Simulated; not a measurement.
# Electron–phonon scattering in TiInPt in the AlB2 type, part 2 of 3

Wanted: the electron–phonon coupling λ, α²F(ω) and the phonon-limited resistivity of TiInPt in the AlB2 type, on meshes from cheap to dear.

DFT PBE, scalar-relativistic, plane waves, PAW.

So far. Step 2 (Rough relaxation): The largest force is now zero by symmetry and the largest stress component 0.039 GPa. Step 3 (Relaxation): The largest force is now zero by symmetry and the largest stress component 0.0014 GPa. The relaxed cell has a = 4.616, c = 2.878 Å (conventional setting).

The structure was built from a prototype and need not be the compound's stable phase.

### 4. Tight relaxation

No force is left; the cell is relaxed once more with another smearing and tight thresholds.

Contents of input.yaml:

```yaml
crystal:
  lattice:
    - [4.6162263746, 0.0, 0.0]
    - [-2.3081131873, 3.99776931, 0.0]
    - [0.0, 0.0, 2.8776679083]
  atoms:
    - { symbol: Ti, position: [0.0, 0.0, 0.0] }
    - { symbol: In, position: [0.3333333333, 0.6666666667, 0.5] }
    - { symbol: Pt, position: [0.6666666667, 0.3333333333, 0.5] }
kpoints:
  mp_grid: { grid: [6, 6, 10] }
hamiltonian:
  xc: pbe
scf:
  occupations: { method: methfessel_paxton, width: 0.2 }
output:
  forces: true
  stress: true
  eigenvalues: true
relax:
  adjacent_minimum: "off"
  f_tol: 0.001
  max_steps: 60
  cell: { stress_tol: 0.01 }
```

On the command line:

```bash
> dft run input.yaml --threads 4 --pin off --max-ram 10240MiB --backend cpu --events-out ev --progress --plain --runs-dir out
```

Numbers of over 12 decimals in the logs are rounded to 6 here.

Log:

```text
[the first part of the log is left out]
  E_vxc        = -526.502122  (∫ρ·V_xc dr)
  E_paw        = -14655.857983  (= ΣΔE_a)
  E_vpaw       = -762.063184  (= ΣTr[D̂ρ^β])
  E_aug_tail   = 0.000344  (compensation charges beyond the density's cutoff)
  E_ewald      = -4980.934723
  E_smearing   = 0.001637  (= −TS)
  E_closure    = 0.000000  (closes the sum)
  Σ components = -20621.883561   (vs F -20621.883561, Δ=0.00e0)
[...]
--- Stress (GPa, compression-positive) ---
        0.001821      -0.000000       0.000000
       -0.000000       0.001821       0.000000
        0.000000       0.000000      -0.003473
  P = ⅓ Tr σ = 0.0001 GPa (0.001 kbar)
--- Band table (eV; the first three rows and the last of 42) ---
[...]
--- Relaxed structure (3 steps of the walk, 2 accepted, 1 SCFs on fresh bases) ---
[...]
cell:  # Å, volume = 53.1088 Å³
    - [4.617600, 0.0, 0.0]
    - [-2.308800, 3.998959, 0.0]
    - [0.0, 0.0, 2.876095]
  atoms:
    - { symbol: Ti, position: [0, 0, 0.0] }
    - { symbol: In, position: [0.333333, 0.666667, 0.5] }
    - { symbol: Pt, position: [0.666667, 0.333333, 0.5] }
```

Elapsed: 8 s, on 4 threads of Arm Neoverse V1, shared host; peak memory 0.45 GiB; 29 s of CPU time.

Little changed from the start: no atom moved by 0.005 Å and no cell edge by 0.1 %.

This step gave:

| Item | Value |
| --- | --- |
| pressure | 5.64e-5 GPa |

The largest force is now zero by symmetry and the largest stress component 0.0035 GPa, small enough for phonons.

### 5. Lattice stability: q 2×2×2, k 4×4×6

Before any scattering is computed, the phonons show whether the structure is a minimum.

Contents of input.yaml:

```yaml
crystal:
  lattice:
    - [4.6175996369, 0.0, 0.0]
    - [-2.3087998185, 3.9989585901, 0.0]
    - [0.0, 0.0, 2.8760954012]
  atoms:
    - { symbol: Ti, position: [0.0, 0.0, 0.0] }
    - { symbol: In, position: [0.3333333333, 0.6666666667, 0.5] }
    - { symbol: Pt, position: [0.6666666667, 0.3333333333, 0.5] }
kpoints:
  mp_grid: { grid: [4, 4, 6] }
hamiltonian:
  xc: pbe
scf:
  occupations: { method: methfessel_paxton, width: 0.2 }
output:
  eigenvalues: true
phonons:
  method: dfpt
  qmesh: [2, 2, 2]
  temperatures: { t_max: 1000, t_step: 50 }
  qpath:
    path:
      - [[0.0, 0.0, 0.0], [0.5, 0.0, 0.0], [0.33333333, 0.33333333, 0.0], [0.0, 0.0, 0.0], [0.0, 0.0, 0.5], [0.5, 0.0, 0.5], [0.33333333, 0.33333333, 0.5], [0.0, 0.0, 0.5]]
      - [[0.5, 0.0, 0.5], [0.5, 0.0, 0.0]]
      - [[0.33333333, 0.33333333, 0.5], [0.33333333, 0.33333333, 0.0]]
    npoints: 10
```

Log:

```text
[...]
Crystal: 3 atoms, lattice volume = 53.109 Å³
Basis set: ecut = 420 eV, 1023 PW (Γ), exchange–correlation on 64×64×40 points (8 copies of the dense FFT grid, shifted against one another)
Bands: 26, of which v1, the nominal top of the filled ones, is band 22 counted from 1 (21 counted from 0)
Symmetry: 12 space group operations
k-points: 16 of 96 (time reversal used)
[...]
SCF iter   1: F=—  HF=-20621.863155 eV  |F-HF|=—  |Δ(HF+E_count)|=         —  Δρ=7.87e-3  dr2=3.09e-2  ethr=1.77e-3  ⟨swp⟩=5.2  Hψ=1464  notcnv=0
[...]
SCF iter   9: F=-20621.857948 eV  HF=-20621.857948 eV  |F-HF|=0.00e0  |Δ(HF+E_count)|=  3.64e-12  S|Δr|=    0.00e0  Δρ=6.51e-8  dr2=2.03e-12  ethr=1.00e-12  ⟨swp⟩=5.0  Hψ=1732  notcnv=0
SCF 1 converged in 9 iterations: F = -20621.857948 eV  dr2 = 2.03e-12
[...]
phonons: the bands overlap, so this run is a metal and interpolates without the dipole-dipole term. If the crystal is really an insulator or semiconductor, its LO-TO splitting is missing
NSCF: frozen V_eff on 16 k-points
[...]
DFPT response loops at q = (0, 0, 0) (fractional): preconditioner auto → Kerker (q_TF=auto, 2.634 Å⁻¹) (partly filled bands, converged f_vac=0.000); β = 1.00, the filter's whole step (`scf.mixing.beta` (0.50) is not read by the response loops under this deck's `scf.mixing.preconditioner`; to damp them name `kerker` or `kerker_dos`, under which they read `scf.mixing.beta`, and type it under 1.00, their step now; both keys bind the ground state too); Broyden in place of MSR1
[...]
SCF converged after 9 iterations
Stability not checked: this state was not tested for a lower state beside it, because cold or Methfessel-Paxton smearing, or corrected tetrahedra, fill the levels in a way that the test cannot read (fill_not_monotonic; see scf.lower_state_search)
Free energy (F): -20621.857948 eV
[...]
Internal energy: -20621.855175 eV  (E = F + TS)
E sigma→0 (E₀):  -20621.857255 eV
Entropy (-TS):   -0.002773 eV (-0.924 meV/atom)
Fermi energy:    16.394915 eV
[...]
--- Band table (eV; the first three rows and the last of 16) ---
  k-point 0: bands = [... 18 lower, 14.3455, 15.1492, 15.1492, 15.4348, 18.3515, 18.3515, 18.3861, 20.5468]
  k-point 1: bands = [... 18 lower, 13.4667, 15.9556, 15.9556, 16.0020, 17.8199, 17.8199, 18.5865, 21.3727]
  k-point 2: bands = [... 18 lower, 13.1848, 16.6674, 16.8657, 16.8657, 17.3380, 17.3380, 19.0942, 19.9555]
  k-point 15: bands = [... 18 lower, 14.0509, 14.8967, 15.8645, 16.0631, 16.8152, 17.6699, 18.8412, 19.6157]
--- Phonons (Γ-DFPT): 6 representative perturbations + reference (Σ response iterations 18) ---
  ASR residual: 9.417e-5 → 0.000e0 eV/Å²; symmetrization residual: 8.771e-6 eV/Å²
  ASR residual per site (eV/Å²): 1.62e-5 9.63e-6 9.42e-5
  Γ frequencies (cm⁻¹): 0.00 0.00 0.00 44.32 143.39 165.13 165.13 211.94 211.94
--- Phonons (arbitrary-q DFPT): 4 irreducible q on the 2×2×2 mesh ---
  q = [0.0000, 0.0000, 0.0000] (star 1, of the zone-centre solve; hermiticity 1.45e-6, symmetrization 1.97e-10): -0.00 0.00 0.00 44.32 143.39 165.13 165.13 211.94 211.94
  q = [0.0000, 0.0000, -0.5000] (star 1, 6 solved perturbations in 132 linear systems a pass and spin channel, the states on 28 of 96 k-point pairs; hermiticity 3.56e-6, symmetrization 1.93e-6): 44.85 44.85 113.16 152.84 152.84 183.28 187.37 187.37 234.08
  q = [0.0000, -0.5000, 0.0000] (star 3, 9 solved perturbations on 28 of 96 k-point pairs; hermiticity 2.25e-4, symmetrization 1.07e-4): 24.88 42.11 59.91 90.95 128.71 145.21 149.96 195.38 223.35
[...]
sum rule: each row above includes the acoustic sum rule's correction from the zone centre's row sums; it moved no ω² by more than (0.36 cm⁻¹)²
  mesh force constants: q→R imaginary residual 1.54e-17; ASR residual 9.417e-5 → 0.000e0 eV/Å²; symmetrization residual 7.994e-15 eV/Å²
  interpolated dispersion: 93 rows × 9 modes
  density of states and harmonic sums: on the 16×16×22 q-mesh, interpolated from the force constants of a 2×2×2 supercell (no non-analytic term)
  largest difference from the sums on the solved wave vectors: F 6.28e-2 eV, S 9.50e-5 and C_V 3.23e-5 eV/K
  zero-point energy: 0.075005 eV/cell   skipped modes (ω ≤ 0): 3   left out of the sums: 5.92e-5 of the cell's modes: C_V's classical limit lies that fraction below 3 k_B per atom; for a crystal, a wire or a layer, F and S can be off by more, and a phonons.interpolated_qmesh denser along its periods is the remedy for the sampling
```

The job ended after 40 s (4 threads; peak memory 0.54 GiB; 2.4 min of CPU time).

Numbers from this step:

| Item | Value |
| --- | --- |
| zero point energy | 0.07501 eV/cell |
| share of imaginary modes in the plain interpolation between solved wavevectors | 0 |
| highest frequency, solved or plainly interpolated | 234.1 cm⁻¹ |
| Debye temperature (second moment) | 271 K |

Solved on the 2×2×2 mesh alone; all other wavevectors are interpolated. The phonon branches at the labelled points (cm⁻¹):

| point | branch 1 | branch 2 | branch 3 | branch 4 | branch 5 | branch 6 | branch 7 | branch 8 | branch 9 |
| --- | --- | --- | --- | --- | --- | --- | --- | --- | --- |
| Γ | 0 | 0 | 0 | 44 | 143 | 165 | 165 | 212 | 212 |
| halfway | 26 | 34 | 48 | 80 | 137 | 145 | 152 | 208 | 219 |
| M | 25 | 42 | 60 | 91 | 129 | 145 | 150 | 195 | 223 |
| halfway | 24 | 43 | 62 | 96 | 126 | 128 | 162 | 200 | 220 |
| K | 24 | 45 | 63 | 107 | 107 | 126 | 169 | 204 | 215 |
| halfway | 27 | 37 | 50 | 89 | 135 | 142 | 149 | 208 | 218 |
| Γ | 0 | 0 | 0 | 44 | 143 | 165 | 165 | 212 | 212 |
| halfway | 26 | 26 | 84 | 132 | 160 | 160 | 194 | 200 | 200 |
| A | 45 | 45 | 113 | 153 | 153 | 183 | 187 | 187 | 234 |
| halfway | 51 | 80 | 117 | 154 | 154 | 173 | 184 | 190 | 225 |
| L | 56 | 104 | 120 | 156 | 156 | 160 | 185 | 192 | 214 |
| halfway | 44 | 114 | 120 | 152 | 160 | 161 | 184 | 187 | 215 |
| H | 32 | 120 | 122 | 152 | 162 | 162 | 182 | 184 | 215 |
| halfway | 48 | 90 | 118 | 153 | 156 | 170 | 184 | 190 | 223 |
| A | 45 | 45 | 113 | 153 | 153 | 183 | 187 | 187 | 234 |
| jump to L | 56 | 104 | 120 | 156 | 156 | 160 | 185 | 192 | 214 |
| halfway | 49 | 86 | 96 | 131 | 148 | 154 | 164 | 195 | 210 |
| M | 25 | 42 | 60 | 91 | 129 | 145 | 150 | 195 | 223 |
| jump to H | 32 | 120 | 122 | 152 | 162 | 162 | 182 | 184 | 215 |
| halfway | 33 | 87 | 114 | 125 | 131 | 165 | 166 | 199 | 204 |
| K | 24 | 45 | 63 | 107 | 107 | 126 | 169 | 204 | 215 |

The phonon branches as a text plot (rows in cm⁻¹):

```
    229 |                      *****          ***
    219 | *************       *     **  ******        ***
    210 |****       ******** *        **         ** **   **** ***
    200 |    *******        **                    **         ****
    190 |                     ***********  *******  *****  **
    180 |                   *   *******************      ***
    171 |        **            *    *        *     *     * ******
    161 |**     *  **  ********      *********   *****
    151 | *** **     **   *  * ***************************** *
    141 |*******     *****                            ***  ** *
    132 |   *****  ***                              *   *   *  **
    122 |       *****               **********   *       *** *
    112 |        *          *  *****    *  *  *** ** *    * *****
    102 |        ****         *      ***    *    ***  *    **   *
     93 |   *****    *       *      *        *      ** **     *
     83 |                  *                        * *        *
     73 |             *     *      *                 * *     *  *
     63 |  *  ******      **      *           *       * *     *
     54 | * **      **   *         *****       * ****
     44 |*** ******** *** *    ****     *   *****    ****      **
     34 |  **        **      **          ***            ******* *
     24 | ************* **  *
     15 |*             *  **
      5 |*              **
         Γ    M   K     Γ       A     L   H    A|L     M|H      K
```

Lowest modes at the softest wavevector of the mesh. Modes at q = (0.000, 0.500, 0.000), with each element's share of the kinetic energy:

| mode | frequency (cm⁻¹) | Ti % | In % | Pt % |
| --- | --- | --- | --- | --- |
| 1 | 24.9 | 0 | 0 | 100 |
| 2 | 42.1 | 4 | 34 | 62 |
| 3 | 59.9 | 4 | 96 | 0 |
| 4 | 90.9 | 14 | 15 | 71 |
| 5 | 128.7 | 96 | 4 | 0 |
| 6 | 145.2 | 64 | 14 | 22 |

Displacements in mode 1 (24.9 cm⁻¹), the largest set to 1, in the home cell:
```
Ti1  0.00  0.00 -0.01
In2  0.00  0.00 -0.08
Pt3  0.00  0.00  1.00
```

Displacements in mode 5 (128.7 cm⁻¹), the largest set to 1, in the home cell:
```
Ti1 0.00 0.00 1.00
In2 0.00 0.00 0.13
Pt3 0.00 0.00 0.01
```

Among the solved wavevectors the lowest mode, translations apart, is 24.9 cm⁻¹, so these are real on this k mesh.

### 6. Electron–phonon run: q 2×2×2, k 4×4×6, scattering 8×8×8

A first run on coarse meshes.

input.yaml: that of step 5 with these lines changed.

```diff
@@ -27 +27,6 @@
     npoints: 10
+  electrical_resistivity:
+    mesh: [8, 8, 8]
+    temperatures: [20.0, 50.0, 77.0, 100.0, 150.0, 200.0, 300.0, 400.0, 600.0, 800.0]
+  superconductivity: { mesh: [8, 8, 8], eliashberg_equations: false }
+  electron_occupations: "off"
```

Log:

```text
[...]
Crystal: 3 atoms, lattice volume = 53.109 Å³
Basis set: ecut = 420 eV, 1023 PW (Γ), exchange–correlation on 64×64×40 points (8 copies of the dense FFT grid, shifted against one another)
Bands: 26, of which v1, the nominal top of the filled ones, is band 22 counted from 1 (21 counted from 0)
Symmetry: 12 space group operations
k-points: 16 of 96 (time reversal used)
[...]
SCF iter   1: F=—  HF=-20621.863155 eV  |F-HF|=—  |Δ(HF+E_count)|=         —  Δρ=7.87e-3  dr2=3.09e-2  ethr=1.77e-3  ⟨swp⟩=5.2  Hψ=1464  notcnv=0
[...]
SCF iter   9: F=-20621.857948 eV  HF=-20621.857948 eV  |F-HF|=0.00e0  |Δ(HF+E_count)|=  3.64e-12  S|Δr|=    0.00e0  Δρ=6.51e-8  dr2=2.03e-12  ethr=1.00e-12  ⟨swp⟩=5.0  Hψ=1732  notcnv=0
SCF 1 converged in 9 iterations: F = -20621.857948 eV  dr2 = 2.03e-12
[...]
SCF iter   1: F=—  HF=-20621.863155 eV  |F-HF|=—  |Δ(HF+E_count)|=         —  Δρ=7.87e-3  dr2=3.09e-2  ethr=1.77e-3  ⟨swp⟩=5.2  Hψ=1464  notcnv=0
[...]
SCF iter   9: F=-20621.857948 eV  HF=-20621.857948 eV  |F-HF|=7.28e-12  |Δ(HF+E_count)|=  3.64e-12  S|Δr|=    0.00e0  Δρ=6.54e-8  dr2=2.07e-12  ethr=1.00e-12  ⟨swp⟩=3.0  Hψ=957  notcnv=0
SCF 2 converged in 9 iterations: F = -20621.857948 eV  dr2 = 2.07e-12
[...]
SCF converged after 9 iterations
[...]
Free energy (F): -20621.857948 eV
[...]
Internal energy: -20621.855175 eV  (E = F + TS)
E sigma→0 (E₀):  -20621.857255 eV
Entropy (-TS):   -0.002773 eV (-0.924 meV/atom)
Fermi energy:    16.394915 eV
[...]
--- Band table (eV; the first three rows and the last of 16) ---
  k-point 0: bands = [... 18 lower, 14.3455, 15.1492, 15.1492, 15.4348, 18.3515, 18.3515, 18.3861, 20.5468]
  k-point 1: bands = [... 18 lower, 13.4667, 15.9556, 15.9556, 16.0020, 17.8199, 17.8199, 18.5865, 21.3727]
  k-point 2: bands = [... 18 lower, 13.1848, 16.6674, 16.8657, 16.8657, 17.3380, 17.3380, 19.0942, 19.9555]
  k-point 15: bands = [... 18 lower, 14.0509, 14.8967, 15.8645, 16.0631, 16.8152, 17.6699, 18.8412, 19.6157]
[...]
ASR residual: 2.608e-5 → 0.000e0 eV/Å²; symmetrization residual: 5.214e-7 eV/Å²
  ASR residual per site (eV/Å²): 9.07e-6 1.55e-5 2.61e-5
  Γ frequencies (cm⁻¹): 0.00 0.00 0.00 44.32 143.39 165.13 165.13 211.94 211.94
--- Phonons (arbitrary-q DFPT): 4 irreducible q on the 2×2×2 mesh ---
[...]
interpolated dispersion: 93 rows × 9 modes
[...]
--- Electrical resistivity: potentials and phonons of a 2×2×2 supercell ---
  scattering by harmonic phonons alone, with no dipole-dipole term; scattering by other electrons, impurities, surfaces and spin disorder is left out, and so is spin–orbit coupling
  the resistivity is that of a variational response, whose dependence on the energy is improved iteratively
  at the Fermi level of each mesh (of a tensor a third of its trace):
           mesh   spin    states/(eV spin)  plasma energy (eV)         λ      λ_tr    ħω_log (meV)
          8×8×8                     0.9194              4.1261    0.5274    0.6171          10.472
          4×4×4                     0.7720              2.8812    0.3232    0.3752          11.353
  resistivity on the deck's mesh, µΩ·cm:
     T (K)       trace/3  mesh converged            xx            yy            zz    lowest order   relaxation time
     20.00     6.9608e-1              no     9.2804e-1     9.2805e-1     2.3215e-1       9.1326e-1         7.1261e-1
     50.00      4.4702e0              no      5.7923e0      5.7923e0      1.8261e0        5.0566e0          4.3970e0
     77.00      9.3674e0              no      1.1912e1      1.1912e1      4.2776e0        1.0057e1          9.0605e0
    100.00      1.3858e1              no      1.7450e1      1.7450e1      6.6721e0        1.4513e1          1.3310e1
    150.00      2.3448e1              no      2.9265e1      2.9265e1      1.1814e1        2.4074e1          2.2404e1
    200.00      3.2678e1              no      4.0658e1      4.0658e1      1.6717e1        3.3382e1          3.1182e1
    300.00      5.0577e1              no      6.2753e1      6.2753e1      2.6224e1        5.1571e1          4.8225e1
    400.00      6.8189e1              no      8.4447e1      8.4447e1      3.5672e1        6.9554e1          6.5006e1
    600.00      1.0347e2              no      1.2772e2      1.2772e2      5.4979e1        1.0582e2          9.8665e1
    800.00      1.3937e2              no      1.7145e2      1.7145e2      7.5228e1        1.4315e2          1.3295e2
  mean free path at 20 K (of a tensor a third of its trace): 323 nm by what each carries, 260 by the Fermi surface alone
  Hall coefficient in a weak field at 20 K (a third of the trace): 2.419e-10 m³/C (how far it moves between the two finest meshes is not known); by each state's relaxation time: 2.507e-10 m³/C; by a constant relaxation time: 3.350e-10 m³/C
[...]
the resistivity times a path that all electrons share, by the Fermi surface of the deck's mesh alone (a third of the trace): 1.677e-15 Ω·m²
  not converged in the mesh (λ; λ_tr; the resistivity at 20 K by 24.26 %; the resistivity at 50 K by 24.42 %; the resistivity at 77 K by 44.80 %; the resistivity at 100 K by 55.27 %; the resistivity at 150 K by 66.29 %; the resistivity at 200 K by 70.85 %; the resistivity at 300 K by 74.98 %; the resistivity at 400 K by 77.66 %; the resistivity at 600 K by 82.27 %; the resistivity at 800 K by 85.83 %): between neighb [...]
  vibrations of 8 cells: unjudged by the run; compare a larger repeat
  the changes of the potential over all sites missed a rigid shift's by 0.00 % (the site terms' by 0.07 %)
  between the force constants' wavevectors the phonons are obtained by Fourier interpolation alone: phonons.electron_occupations is off
--- Superconductivity: potentials and phonons of a 2×2×2 supercell ---
  pairing by harmonic phonons, in the closed forms alone; spin fluctuations are left out, and so is spin–orbit coupling
           mesh         λ    ħω_log (meV)  μ* declared at (meV)
          8×8×8    0.5274          10.472               15.110
          4×4×4    0.3232          11.353               16.120
  λ by the species' shares of the modes' patterns: Ti 0.1689, In 0.1279, Pt 0.2306
  transition temperature on the deck's mesh (K), isotropic and anisotropic, restricted to the Fermi surface (FSR) and over the full bandwidth (FBW), and the last with the density of states resolved in a narrower window:
        μ*   McMillan   Allen–Dynes      iso. FSR      iso. FBW    aniso. FSR    aniso. FBW  narrow window
      0.08      2.332         2.401             -             -             -             -              -
      0.10      1.810         1.858             -             -             -             -              -
      0.12      1.354         1.387             -             -             -             -              -
      0.13      1.152         1.179             -             -             -             -              -
      0.14      0.968         0.990             -             -             -             -              -
      0.16      0.654         0.668             -             -             -             -              -
      0.20      0.236         0.240             -             -             -             -              -
  not judged without the Eliashberg equations: between neighbouring meshes, the two finest first, λ moves by 38.71 %
  vibrations of 8 cells: unjudged by the run; compare a larger repeat
[...]
```

It took 79 s on 4 threads; peak memory 0.7 GiB.

Numbers from this step:

```
resistivity at 300 K                 : 50.58 μΩ cm, mean of the axes
coupling constant λ                  : 0.5274
density of states at the Fermi level : 0.9194 states/eV a spin and cell
log mean phonon energy ħω_log        : 10.47 meV
transport coupling constant λ_tr     : 0.5907, 0.5907, 0.67 (xx, yy, zz)
Drude plasma energy                  : 3.305, 3.305, 5.407 eV (xx, yy, zz)
resistivity times mean free path     : 21.47, 21.47, 7.379 × 10⁻¹⁶ Ω m² (xx, yy, zz)
second-moment phonon energy ħω₂      : 15.11 meV
```

Some points of the scattering mesh along the symmetry lines, up to three branches each (those of largest λ), at most 39 rows; the frequencies are those of the scattering step, which can differ from the solved and plainly interpolated ones; single rows converge slowly. Mode couplings:

| q1 | q2 | q3 | branch | ħω (meV) | λ_q | half width (meV) |
| --- | --- | --- | --- | --- | --- | --- |
| 0.375 | 0.25 | 0 | 1 | 2.95 | 0.462 | 0.0116 |
| 0.375 | 0.25 | 0 | 2 | 5.46 | 0.0925 | 0.00795 |
| 0.375 | 0.25 | 0 | 4 | 12.49 | 0.0717 | 0.0323 |
| 0 | 0 | 0.25 | 1 | 3.25 | 0.151 | 0.00461 |
| 0 | 0 | 0.25 | 2 | 3.25 | 0.151 | 0.00461 |
| 0 | 0 | 0.25 | 7 | 24 | 0.286 | 0.476 |
| 0.375 | 0 | 0.5 | 3 | 14.78 | 0.0541 | 0.0341 |
| 0.375 | 0 | 0.5 | 4 | 19.23 | 0.0813 | 0.0868 |
| 0.375 | 0 | 0.5 | 5 | 19.25 | 0.135 | 0.144 |
| 0 | 0 | 0.5 | 1 | 5.56 | 0.107 | 0.0096 |
| 0 | 0 | 0.5 | 4 | 18.95 | 0.147 | 0.152 |
| 0 | 0 | 0.5 | 5 | 18.95 | 0.147 | 0.152 |
| 0.5 | 0 | 0 | 1 | 3.08 | 0.473 | 0.013 |
| 0.5 | 0 | 0 | 4 | 11.28 | 0.114 | 0.0418 |
| 0.5 | 0 | 0 | 5 | 15.96 | 0.0842 | 0.062 |

By its own test the run is not converged in the mesh. λ = 0.527 and 50.6 μΩ cm at 300 K. The run's own test puts 75 % between its two finest meshes on the component of the resistivity at 300 K that moves most, so it is not converged. By the run's own test λ moves by 39 % between its two finest scattering meshes.

(Continued in part 3 of 3.)

[Logs are printed without paths, hosts, clocks, repeated set-up lines and the standing remarks that a program may print on its own settings, such as how far it seeks lower states.]

[Hosts, paths, dates, database ids (printed as entryN), source tags and the programs' standing remarks are cut or masked in the printed files.]
